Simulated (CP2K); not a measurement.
Two runs for the C K edge of tropylium. Run A: CP2K XAS_TDP, all-electron GAPW, PBEh(45%), aug-cc-pVDZ, TDA, no relativity. Run B differs in one setting.

First lines with a strength over 0.0015. A:

```tsv
atom	energy (eV)	states	strength, one atom
C1 (bonded to 2 C and H), 2 alike	280.30	1	0.0528
	286.11	1	0.0152
	286.81	1	0.0185
	287.51	1	0.0071
	288.32	1	0.0016
C3 (bonded to 2 C and H), 2 alike	280.30	1	0.0528
	286.11	1	0.0152
	286.81	1	0.0185
	287.51	1	0.0071
	288.32	1	0.0016
C4 (bonded to 2 C and H), 2 alike	280.30	1	0.0528
	286.11	1	0.0152
	286.81	1	0.0185
	287.51	1	0.0071
	288.32	1	0.0016
C5 (bonded to 2 C and H)	280.30	1	0.0527
	286.11	1	0.0152
	286.81	1	0.0185
	287.51	1	0.0071
	288.31	1	0.0016
```

B:

```tsv
atom	energy (eV)	states	strength, one atom
C1 (bonded to 2 C and H), 2 alike	286.17	1	0.0517
	291.98	1	0.0149
	292.68	1	0.0182
	293.38	1	0.0069
	294.19	1	0.0016
C3 (bonded to 2 C and H), 2 alike	286.17	1	0.0517
	291.98	1	0.0149
	292.68	1	0.0182
	293.38	1	0.0069
	294.19	1	0.0016
C4 (bonded to 2 C and H), 2 alike	286.17	1	0.0517
	291.98	1	0.0149
	292.68	1	0.0182
	293.38	1	0.0069
	294.19	1	0.0016
C5 (bonded to 2 C and H)	286.17	1	0.0517
	291.98	1	0.0149
	292.68	1	0.0182
	293.38	1	0.0069
	294.19	1	0.0016
```

Which was it: GW2X switched on, the functional, the basis, scalar relativity switched on?

GW2X switched on. GW2X shifts an atom's lines together and keeps their spacings. Against PBEh(45%) in aug-cc-pVDZ, the leading lines move by +5.87 eV (C1, to 286.17), +5.87 eV (C3, to 286.17), +5.87 eV (C4, to 286.17) and +5.87 eV (C5, to 286.17).

Measured cost of the runs behind these results (CP2K, core-level spectrum, PBEh(45%), all-electron, C7H7, 14 atoms, charge +1, basis aug-cc-pVDZ): 2 runs, 43 to 96 s each, on 2 threads of Arm Neoverse V2, shared host.

[Banner, clock and machine lines of the logs are left out without a mark of their own.]

[Logs are printed without paths, hosts, clocks, repeated set-up lines and the standing remarks that a program may print on its own settings, such as how far it seeks lower states.]

[Hosts, paths, dates, database ids (printed as entryN), source tags and the programs' standing remarks are cut or masked in the printed files.]
